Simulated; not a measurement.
## Simulated STM of Au(110)-(2x1)-Sn surface alloy

Wanted: filled- and empty-state images of Au(110)-(2x1)-Sn surface alloy.

Program: an electronic-structure code. Level of theory: plane-wave DFT, PBE-D3(BJ), built-in PAW, in the first sound run; inputs show where later runs differ. Results are calculated unless marked as measured.

## (1) Set-up

The cell holds 10 atoms: 9 Au and 1 Sn. Its edges and angles: a = 4.080 Å, b = 5.770 Å, c = 23.118 Å, α = 90.0°, β = 90.0°, γ = 90.0°. Vacuum lies along c.

## (2) Relaxation

The structure is relaxed first, because levels and dipoles at a surface follow the positions of the outer atoms.

input.yaml

```yaml
crystal:
  lattice:
    - [4.08, 0.0, 0.0]
    - [0.0, 5.7699913345, 0.0]
    - [0.0, 0.0, 23.1179913345]
  atoms:
    - { symbol: Au, position: [0.0, 0.0, 0.3676790028] }
    - { symbol: Au, position: [0.0, 0.5, 0.3676790028] }
    - { symbol: Au, position: [0.5, 0.25, 0.4300761987] }
    - { symbol: Au, position: [0.5, 0.75, 0.4300761987] }
    - { symbol: Au, position: [0.0, 0.0, 0.4924733945] }
    - { symbol: Au, position: [0.0, 0.5, 0.4924733945] }
    - { symbol: Au, position: [0.5, 0.25, 0.5548705904] }
    - { symbol: Au, position: [0.5, 0.75, 0.5548705904] }
    - { symbol: Au, position: [0.0, 0.0, 0.6172677863] }
    - { symbol: Sn, position: [0.0, 0.5, 0.6323209972] }
kpoints:
  mp_grid: { grid: [7, 5, 1] }
hamiltonian:
  xc: pbe
  dispersion: d3bj
scf:
  occupations: { method: fermi_dirac, width: 0.1 }
  convergence: { dr2_threshold: 1.0e-08 }
efield:
  axis: 3
  dipole_correction: true
  ramp_position: 0.97
  ramp_width: 0.06
relax:
  f_tol: 0.015
  max_steps: 90
  constraints: [{ sites: [0, 1, 2, 3] }]
output:
  write_potential: true
  write_density: true
  volumetric_format: npy
```

Command:

```
$ dft run input.yaml --threads 4 --pin off --max-ram 6144MiB --backend cpu --events-out ev --progress --plain --runs-dir out
```

Numbers of over 12 decimals in the logs are rounded to 6 here.

What it wrote:

```text
Engine: dft, aarch64-unknown-linux-gnu
Pseudopotentials: kind: paw
Pseudopotential: Au, paw, valence charge 19, recommended cutoff 420 eV (normal), Au.paw
Pseudopotential: Sn, paw, valence charge 14, recommended cutoff 420 eV (normal), Sn.paw
Functional definition: PBE
  parameter kappa = 0.804
  parameter beta = 0.066725
  exchange = pbe_x(kappa = kappa, mu = beta*pi^2/3)
  correlation = pbe_c(beta = beta)
Crystal: 10 atoms, lattice volume = 544.234 Å³
Basis set: ecut = 420 eV, 10647 PW (Γ), exchange–correlation on 60×80×320 points (8 copies of the dense FFT grid, shifted against one another)
Bands: 111, of which v1, the nominal top of the filled ones, is band 93 counted from 1 (92 counted from 0)
Symmetry: 4 space group operations
Space group: Pmm2 (ITA 25), of the structure as read, at distance tolerance 8.2e-5 Å
k-points: 12 of 35
Non-local potential: Au, projectors of the file, l = 0: 3, l = 1: 2, l = 2: 2, l = 3: 1
Non-local potential: Sn, projectors of the file, l = 0: 2, l = 1: 2, l = 2: 2, l = 3: 2
PAW form: soft (Blöchl's): semilocal exchange-correlation on the pseudo side does not see the compensation charge
PAW one-centre angular grid: Au, 590 points (default); XC on 64 Gauss nodes
PAW one-centre angular grid: Sn, 590 points (default); XC on 64 Gauss nodes
Initial density: superposition of atomic densities (neutral atoms: chi_scale 0, normalization atom), corrected by the library's trained network
Initial wavefunctions: pseudopotential atomic-orbital guess
Functional: x = pbe(κ = 0.804, μ = 0.219515), c = pbe(β = 0.066725)
SCF iter   1: F=—  HF=-124370.559422 eV  |F-HF|=—  |Δ(HF+E_count)|=         —  Δρ=1.98e-3  dr2=1.88e-1  ethr=1.77e-3  p=0.046 e·Å  D=1.53e-2 V/Å  ΔV_dip=-0.35 eV  dr2_dipole=4.92e-2  V_vac-E_F(+/−)=4.27/4.62 eV  ⟨swp⟩=7.8  Hψ=5589  notcnv=0  defer=39
efield: sawtooth ramp at fractional position 0.9700 (set: `efield.ramp_position`, or a place that a band, a saddle search or an elastic batch's reference lends), width 0.0600; the density the first Hamiltonian is built on has a dipole p = 0.046 e·Å; the dipole correction subtracts the counter field D = 1.53e-2 V/Å, which shifts the + side's vacuum level by -0.35 eV against the − side's; the planar-averaged density in the ramp window peaks in size at 8.3e-6 e/Å³
preconditioner: auto → LDOS  [metal: Δε(μ)=0.137 eV  Ē_g=9.793 eV  σ=0.100 eV  W_gap=0.32  n_scr=118 (ndim 8)  ℏωp=16.9 eV  f_vac=0.609  D(μ)=3.76/eV (n_scr^D=10)  β→1.0]
SCF iter   2: F=—  HF=-124370.589165 eV  |F-HF|=—  |Δ(HF+E_count)|=   2.97e-2  Δρ=2.15e-3  dr2=5.99e-2  ethr=1.02e-4  p=0.096 e·Å  D=3.19e-2 V/Å  ΔV_dip=-0.74 eV  dr2_dipole=1.65e-3  V_vac-E_F(+/−)=4.35/5.09 eV  ⟨swp⟩=2.1  Hψ=2445  notcnv=0  defer=83
SCF iter   3: F=—  HF=-124370.576778 eV  |F-HF|=—  |Δ(HF+E_count)|=   1.24e-2  Δρ=3.56e-4  dr2=6.59e-4  ethr=3.24e-5  p=0.088 e·Å  D=2.92e-2 V/Å  ΔV_dip=-0.68 eV  dr2_dipole=9.30e-5  V_vac-E_F(+/−)=4.33/5.01 eV  ⟨swp⟩=2.0  Hψ=1938  notcnv=0  defer=83
SCF iter   4: F=—  HF=-124370.576741 eV  |F-HF|=—  |Δ(HF+E_count)|=   3.73e-5  Δρ=1.48e-4  dr2=2.06e-4  ethr=3.56e-7  p=0.090 e·Å  D=3.01e-2 V/Å  ΔV_dip=-0.70 eV  dr2_dipole=2.34e-5  V_vac-E_F(+/−)=4.33/5.03 eV  ⟨swp⟩=3.0  Hψ=2524  notcnv=0  defer=83
SCF iter   5: F=—  HF=-124370.576732 eV  |F-HF|=—  |Δ(HF+E_count)|=   8.81e-6  Δρ=4.05e-5  dr2=1.47e-5  ethr=1.11e-7  p=0.091 e·Å  D=3.03e-2 V/Å  ΔV_dip=-0.70 eV  dr2_dipole=1.42e-6  V_vac-E_F(+/−)=4.33/5.03 eV  ⟨swp⟩=2.0  Hψ=1966  notcnv=0  defer=83
SCF iter   6: F=—  HF=-124370.576783 eV  |F-HF|=—  |Δ(HF+E_count)|=   5.12e-5  Δρ=1.39e-5  dr2=1.56e-6  ethr=7.92e-9  p=0.092 e·Å  D=3.04e-2 V/Å  ΔV_dip=-0.70 eV  dr2_dipole=3.16e-8  V_vac-E_F(+/−)=4.33/5.04 eV  ⟨swp⟩=2.1  Hψ=2040  notcnv=0  defer=82
SCF iter   7: F=—  HF=-124370.576784 eV  |F-HF|=—  |Δ(HF+E_count)|=   8.63e-7  Δρ=5.44e-6  dr2=2.68e-7  ethr=8.45e-10  p=0.092 e·Å  D=3.04e-2 V/Å  ΔV_dip=-0.70 eV  dr2_dipole=3.43e-9  V_vac-E_F(+/−)=4.33/5.04 eV  ⟨swp⟩=2.8  Hψ=2056  notcnv=0  defer=82
SCF iter   8: F=—  HF=-124370.576784 eV  |F-HF|=—  |Δ(HF+E_count)|=   1.95e-7  Δρ=1.66e-6  dr2=2.32e-8  ethr=1.45e-10  p=0.092 e·Å  D=3.04e-2 V/Å  ΔV_dip=-0.70 eV  dr2_dipole=2.01e-11  V_vac-E_F(+/−)=4.33/5.04 eV  ⟨swp⟩=2.0  Hψ=1905  notcnv=0  defer=82
SCF iter   9: F=-124370.576784 eV  HF=-124370.576784 eV  |F-HF|=2.18e-8  |Δ(HF+E_count)|=   5.02e-8  Δρ=6.81e-7  dr2=2.95e-9  ethr=5.41e-12  p=0.092 e·Å  D=3.04e-2 V/Å  ΔV_dip=-0.70 eV  dr2_dipole=5.17e-12  V_vac-E_F(+/−)=4.33/5.04 eV  ⟨swp⟩=10.0  Hψ=9343  notcnv=0
SCF 1 converged in 9 iterations: F = -124370.576784 eV  dr2 = 2.95e-9
  greatest PAW one-centre occupation: 1.000 electrons in one spin orbital (limit 2), on the Au atom at site 7 (counted from 0), in its partial waves of l = 0
relax step   1: F+E_penalty+E_count = -124370.57678418 eV  Δ(F+E_penalty+E_count) = +0.000e0 eV  max|allowed force component| = 6.291e-1 eV/Å  Δτ_max = 0.0000 Å  (9 SCF iters, accepted)
Initial density: handed on by an earlier stage of this run
Initial wavefunctions: those handed on with the density
iter 1 solved again at ethr=9.13e-5 eV; its pass at ethr=3.10e-3 eV (dr2=1.69e-1 eV) is discarded
SCF iter   1: F=—  HF=-124370.740013 eV  |F-HF|=—  |Δ(HF+E_count)|=         —  Δρ=5.19e-3  dr2=1.58e-1  ethr=9.13e-5  p=0.092 e·Å  D=3.04e-2 V/Å  ΔV_dip=-0.70 eV  dr2_dipole=7.46e-3  V_vac-E_F(+/−)=4.34/5.04 eV  ⟨swp⟩=1.8  Hψ=5364  notcnv=0  defer=79
efield: sawtooth ramp at fractional position 0.9700 (set: `efield.ramp_position`, or a place that a band, a saddle search or an elastic batch's reference lends), width 0.0600; the density the first Hamiltonian is built on has a dipole p = 0.092 e·Å; the dipole correction subtracts the counter field D = 3.04e-2 V/Å, which shifts the + side's vacuum level by -0.70 eV against the − side's; the planar-averaged density in the ramp window peaks in size at 1.2e-5 e/Å³
preconditioner: auto → LDOS  [metal: Δε(μ)=0.132 eV  Ē_g=9.808 eV  σ=0.100 eV  W_gap=0.31  n_scr=118 (ndim 8)  ℏωp=16.9 eV  f_vac=0.608  D(μ)=3.74/eV (n_scr^D=10)  β→1.0]
SCF iter   2: F=—  HF=-124370.732675 eV  |F-HF|=—  |Δ(HF+E_count)|=   7.34e-3  Δρ=3.09e-3  dr2=1.37e-1  ethr=8.52e-5  p=0.091 e·Å  D=3.01e-2 V/Å  ΔV_dip=-0.70 eV  dr2_dipole=1.60e-2  V_vac-E_F(+/−)=4.34/5.04 eV  ⟨swp⟩=2.0  Hψ=2388  notcnv=0  defer=79
SCF iter   3: F=—  HF=-124370.704328 eV  |F-HF|=—  |Δ(HF+E_count)|=   2.83e-2  Δρ=5.97e-4  dr2=2.34e-3  ethr=7.43e-5  p=0.087 e·Å  D=2.88e-2 V/Å  ΔV_dip=-0.67 eV  dr2_dipole=2.24e-4  V_vac-E_F(+/−)=4.38/5.04 eV  ⟨swp⟩=2.0  Hψ=2331  notcnv=0  defer=79
[...]
preconditioner: auto → LDOS  [metal: Δε(μ)=0.103 eV  Ē_g=9.832 eV  σ=0.100 eV  W_gap=0.24  n_scr=118 (ndim 8)  ℏωp=16.9 eV  f_vac=0.609  D(μ)=3.77/eV (n_scr^D=10)  β→1.0]
SCF iter   2: F=—  HF=-124370.710033 eV  |F-HF|=—  |Δ(HF+E_count)|=   9.11e-5  Δρ=4.10e-4  dr2=2.81e-3  ethr=1.26e-6  p=0.084 e·Å  D=2.78e-2 V/Å  ΔV_dip=-0.64 eV  dr2_dipole=2.01e-4  V_vac-E_F(+/−)=4.39/5.03 eV  ⟨swp⟩=2.6  Hψ=2616  notcnv=0  defer=84
SCF iter   3: F=—  HF=-124370.709469 eV  |F-HF|=—  |Δ(HF+E_count)|=   5.64e-4  Δρ=1.08e-4  dr2=8.68e-5  ethr=1.26e-6  p=0.084 e·Å  D=2.79e-2 V/Å  ΔV_dip=-0.65 eV  dr2_dipole=9.29e-7  V_vac-E_F(+/−)=4.39/5.03 eV  ⟨swp⟩=2.0  Hψ=2304  notcnv=0  defer=84
SCF iter   4: F=—  HF=-124370.709403 eV  |F-HF|=—  |Δ(HF+E_count)|=   6.63e-5  Δρ=4.98e-5  dr2=2.27e-5  ethr=4.69e-8  p=0.084 e·Å  D=2.80e-2 V/Å  ΔV_dip=-0.65 eV  dr2_dipole=3.15e-8  V_vac-E_F(+/−)=4.39/5.03 eV  ⟨swp⟩=3.0  Hψ=2684  notcnv=0  defer=84
SCF iter   5: F=—  HF=-124370.709408 eV  |F-HF|=—  |Δ(HF+E_count)|=   5.54e-6  Δρ=1.27e-5  dr2=1.78e-6  ethr=1.23e-8  p=0.084 e·Å  D=2.79e-2 V/Å  ΔV_dip=-0.65 eV  dr2_dipole=6.54e-8  V_vac-E_F(+/−)=4.39/5.03 eV  ⟨swp⟩=2.1  Hψ=1864  notcnv=0  defer=84
SCF iter   6: F=—  HF=-124370.709483 eV  |F-HF|=—  |Δ(HF+E_count)|=   7.52e-5  Δρ=3.69e-6  dr2=1.99e-7  ethr=9.64e-10  p=0.084 e·Å  D=2.79e-2 V/Å  ΔV_dip=-0.65 eV  dr2_dipole=1.09e-8  V_vac-E_F(+/−)=4.39/5.03 eV  ⟨swp⟩=2.0  Hψ=1970  notcnv=0  defer=84
SCF iter   7: F=-124370.709483 eV  HF=-124370.709483 eV  |F-HF|=1.76e-8  |Δ(HF+E_count)|=   2.04e-8  Δρ=9.41e-7  dr2=7.25e-9  ethr=5.41e-12  p=0.084 e·Å  D=2.79e-2 V/Å  ΔV_dip=-0.65 eV  dr2_dipole=1.27e-9  V_vac-E_F(+/−)=4.39/5.03 eV  ⟨swp⟩=9.0  Hψ=9977  notcnv=0
SCF 3 converged in 7 iterations: F = -124370.709483 eV  dr2 = 7.25e-9
relax step   3: F+E_penalty+E_count = -124370.70948342 eV  Δ(F+E_penalty+E_count) = -5.549e-3 eV  max|allowed force component| = 1.982e-2 eV/Å  Δτ_max = 0.0282 Å  (7 SCF iters, accepted)
SCF iter   1: F=—  HF=-124370.709657 eV  |F-HF|=—  |Δ(HF+E_count)|=         —  Δρ=1.31e-4  dr2=9.20e-5  ethr=6.09e-7  p=0.084 e·Å  D=2.79e-2 V/Å  ΔV_dip=-0.65 eV  dr2_dipole=9.32e-6  V_vac-E_F(+/−)=4.38/5.03 eV  ⟨swp⟩=3.1  Hψ=3088  notcnv=0  defer=84
efield: sawtooth ramp at fractional position 0.9700 (set: `efield.ramp_position`, or a place that a band, a saddle search or an elastic batch's reference lends), width 0.0600; the density the first Hamiltonian is built on has a dipole p = 0.084 e·Å; the dipole correction subtracts the counter field D = 2.79e-2 V/Å, which shifts the + side's vacuum level by -0.65 eV against the − side's; the planar-averaged density in the ramp window peaks in size at 1.4e-5 e/Å³
preconditioner: auto → LDOS  [metal: Δε(μ)=0.100 eV  Ē_g=9.837 eV  σ=0.100 eV  W_gap=0.24  n_scr=118 (ndim 8)  ℏωp=16.9 eV  f_vac=0.609  D(μ)=3.78/eV (n_scr^D=10)  β→1.0]
SCF iter   2: F=—  HF=-124370.709605 eV  |F-HF|=—  |Δ(HF+E_count)|=   5.25e-5  Δρ=7.36e-5  dr2=7.38e-5  ethr=4.97e-8  p=0.083 e·Å  D=2.78e-2 V/Å  ΔV_dip=-0.64 eV  dr2_dipole=2.45e-6  V_vac-E_F(+/−)=4.39/5.03 eV  ⟨swp⟩=2.0  Hψ=2551  notcnv=0  defer=84
SCF iter   3: F=—  HF=-124370.709573 eV  |F-HF|=—  |Δ(HF+E_count)|=   3.14e-5  Δρ=2.09e-5  dr2=3.52e-6  ethr=3.99e-8  p=0.083 e·Å  D=2.77e-2 V/Å  ΔV_dip=-0.64 eV  dr2_dipole=7.16e-9  V_vac-E_F(+/−)=4.39/5.03 eV  ⟨swp⟩=2.0  Hψ=2173  notcnv=0  defer=84
SCF iter   4: F=—  HF=-124370.709636 eV  |F-HF|=—  |Δ(HF+E_count)|=   6.28e-5  Δρ=4.87e-6  dr2=1.83e-7  ethr=1.90e-9  p=0.083 e·Å  D=2.77e-2 V/Å  ΔV_dip=-0.64 eV  dr2_dipole=2.33e-9  V_vac-E_F(+/−)=4.39/5.03 eV  ⟨swp⟩=3.5  Hψ=2588  notcnv=0  defer=84
SCF iter   5: F=—  HF=-124370.709636 eV  |F-HF|=—  |Δ(HF+E_count)|=   8.10e-8  Δρ=1.43e-6  dr2=2.07e-8  ethr=9.87e-11  p=0.083 e·Å  D=2.77e-2 V/Å  ΔV_dip=-0.64 eV  dr2_dipole=1.28e-9  V_vac-E_F(+/−)=4.39/5.03 eV  ⟨swp⟩=2.2  Hψ=2094  notcnv=0  defer=84
SCF iter   6: F=-124370.709636 eV  HF=-124370.709636 eV  |F-HF|=9.39e-9  |Δ(HF+E_count)|=   4.12e-8  Δρ=5.54e-7  dr2=3.59e-9  ethr=5.41e-12  p=0.083 e·Å  D=2.77e-2 V/Å  ΔV_dip=-0.64 eV  dr2_dipole=2.58e-10  V_vac-E_F(+/−)=4.39/5.03 eV  ⟨swp⟩=9.9  Hψ=9121  notcnv=0
SCF 4 converged in 6 iterations: F = -124370.709636 eV  dr2 = 3.59e-9
relax step   4: F+E_penalty+E_count = -124370.70963615 eV  Δ(F+E_penalty+E_count) = -1.527e-4 eV  max|allowed force component| = 7.344e-3 eV/Å  Δτ_max = 0.0092 Å  (6 SCF iters, accepted)
NSCF: frozen V_eff on 12 k-points
the band table was solved once a step of the walk had ended and its energy, with any forces and stress, was formed, with the checks that follow a solve (7560 applications of the Hamiltonian). They found nothing against the state; the energy, forces and stress were not computed again (output.eigenvalues in the input reference)
SCF converged after 6 iterations
Free energy (F): -124370.709636 eV
Harris-Foulkes:  -124370.709636 eV  (|F-HF|=9.39e-9)
Internal energy: -124370.587021 eV  (E = F + TS)
E sigma→0 (E₀):  -124370.648329 eV
Entropy (-TS):   -0.122615 eV (-12.261 meV/atom)
Fermi energy:    3.166027 eV
Dipole field:    D = 0.027724 V/Å  (p = 0.083384 e·Å, saw-weighted, corrected)
Work function:   Φ+ = 4.3884 eV   Φ− = 5.0294 eV
Levels:          The Fermi level and band energies are counted from a zero that moves with the ramp; work functions are not
--- Per-component energies (eV) ---
  E_band       = -4982.458554
  E_kinetic    = 5625.508986
  E_local      = -253833.948769  (includes V_loc(G=0)·N_el)
  E_nonlocal   = 636.209667
  E_hartree    = 124383.102704
  E_xc         = -2429.487728
  E_vxc        = -2565.566537  (∫ρ·V_xc dr)
  E_paw        = -91497.732580  (= ΣΔE_a)
  E_vpaw       = -3611.750514  (= ΣTr[D̂ρ^β])
  E_aug_tail   = 0.013016  (compensation charges beyond the density's cutoff)
  E_efield     = 0.001156  (sawtooth field / dipole correction)
  E_vefield    = 0.875504  (∫n·V_field dr)
  E_ewald      = 92750.128679
  E_disp       = -4.382153  (pairwise vdW)
  E_smearing   = -0.122615  (= −TS)
  E_closure    = 0.000000  (closes the sum)
  Σ components = -124370.709636   (vs F -124370.709636, Δ=0.00e0)
--- Forces (eV/Å), atoms counted from 1 ---
  atom   1  Au     0.00000000     0.00000000     0.15957566
  atom   2  Au    -0.00000000    -0.00000000     0.37461393
  atom   3  Au     0.00000000     0.01089357    -0.26823867
  atom   4  Au    -0.00000000    -0.01089357    -0.26823867
  atom   5  Au    -0.00000000     0.00000000    -0.00734433
  atom   6  Au    -0.00000000    -0.00000000     0.00429396
  atom   7  Au    -0.00000000    -0.00178919    -0.00060327
  atom   8  Au     0.00000000     0.00178919    -0.00060327
  atom   9  Au    -0.00000000     0.00000000     0.00594295
  atom  10  Sn     0.00000000    -0.00000000     0.00063156
  max |Σ_I F_I| component: 2.99e-5 eV/Å
--- Band table (eV; the first three rows and the last of 12) ---
  k-point 0: bands = [... 89 lower, 2.0471, 2.4529, 2.6660, 3.3433, 3.5854, 4.5144, 4.6409, 4.8648, ... 14 higher]
  k-point 1: bands = [... 89 lower, 1.4330, 1.8460, 2.6541, 3.1241, 4.0975, 5.0975, 5.1071, 5.6266, ... 14 higher]
  k-point 2: bands = [... 89 lower, 1.4064, 1.4667, 2.1206, 3.3826, 4.6504, 5.9485, 5.9609, 6.0826, ... 14 higher]
  k-point 11: bands = [... 89 lower, 1.8025, 2.2704, 2.4818, 2.9753, 3.1215, 3.7571, 4.0969, 4.8734, ... 14 higher]
--- Relaxed structure (4 steps of the walk, 4 accepted, 0 SCFs on fresh bases) ---
  F+E_penalty+E_count = -124370.70963615 eV   max|allowed force component| = 7.344e-3 eV/Å
  atoms:
    - { symbol: Au, position: [0.0, 0.0, 0.367679] }
    - { symbol: Au, position: [0.0, 0.5, 0.367679] }
    - { symbol: Au, position: [0.500000, 0.25, 0.430076] }
    - { symbol: Au, position: [0.500000, 0.75, 0.430076] }
    - { symbol: Au, position: [0, 0, 0.494574] }
    - { symbol: Au, position: [0, 0.5, 0.496684] }
    - { symbol: Au, position: [0.500000, 0.252028, 0.562164] }
    - { symbol: Au, position: [0.500000, 0.747972, 0.562164] }
    - { symbol: Au, position: [0, 0, 0.621088] }
    - { symbol: Sn, position: [0, 0.5, 0.630436] }
```

Run time: 85 s. Hardware: 4 threads of Arm Neoverse V1, shared host; peak memory 1.6 GiB; 5.5 min of CPU time.

Relaxation path:

| step | energy less that of the first step (eV) | largest force component (eV/Å) |
| --- | --- | --- |
| 1 | 0.0000 | 0.6291 |
| 2 | -0.1272 | 0.2258 |
| 3 | -0.1327 | 0.0198 |
| 4 | -0.1329 | 0.0073 |

The run keeps the 4 symmetry operations that it works with, so distortions that break them were not tested.

The atoms that moved most (Å):

| atom | dx | dy | dz | length |
| --- | --- | --- | --- | --- |
| Au7 | 0.000 | 0.012 | 0.169 | 0.169 |
| Au8 | 0.000 | -0.012 | 0.169 | 0.169 |
| Au6 | 0.000 | 0.000 | 0.097 | 0.097 |
| Au9 | 0.000 | 0.000 | 0.088 | 0.088 |
| Au5 | 0.000 | 0.000 | 0.049 | 0.049 |
| Sn10 | 0.000 | 0.000 | -0.044 | 0.044 |

The relaxed structure:

```cif
data_structure
_symmetry_space_group_name_H-M 'P 1'
_symmetry_Int_Tables_number 1
_cell_length_a 4.0800
_cell_length_b 5.7700
_cell_length_c 23.1180
_cell_angle_alpha 90.000
_cell_angle_beta 90.000
_cell_angle_gamma 90.000
_cell_volume 544.23
loop_
_atom_site_label
_atom_site_type_symbol
_atom_site_fract_x
_atom_site_fract_y
_atom_site_fract_z
_atom_site_occupancy
Au1 Au 0.00000 0.00000 0.36768 1
Au2 Au 0.00000 0.50000 0.36768 1
Au3 Au 0.50000 0.25000 0.43008 1
Au4 Au 0.50000 0.75000 0.43008 1
Au5 Au 0.00000 0.00000 0.49457 1
Au6 Au 0.00000 0.50000 0.49668 1
Au7 Au 0.50000 0.25203 0.56216 1
Au8 Au 0.50000 0.74797 0.56216 1
Au9 Au 0.00000 0.00000 0.62109 1
Sn10 Sn 0.00000 0.50000 0.63044 1
```

This step gave:

```yaml
energy_at_zero_smearing: -124370.6483 eV
work_function_upper_face: 4.388 eV
work_function_lower_face: 5.029 eV
dipole_along_the_normal: 0.08338 e·Å
step_between_the_vacuum_levels: -0.6409 eV
```

The relaxation took 4 steps and lowered the energy by 0.13 eV; the largest force on the free atoms ends at 0.0073 eV/Å.

The work function of the upper face is 4.39 eV.

(Part 1 of 4 ends here.)

[Logs are printed without paths, hosts, clocks, repeated set-up lines and the standing remarks that a program may print on its own settings, such as how far it seeks lower states.]

[Hosts, paths, dates, database ids (printed as entryN), source tags and the programs' standing remarks are cut or masked in the printed files.]
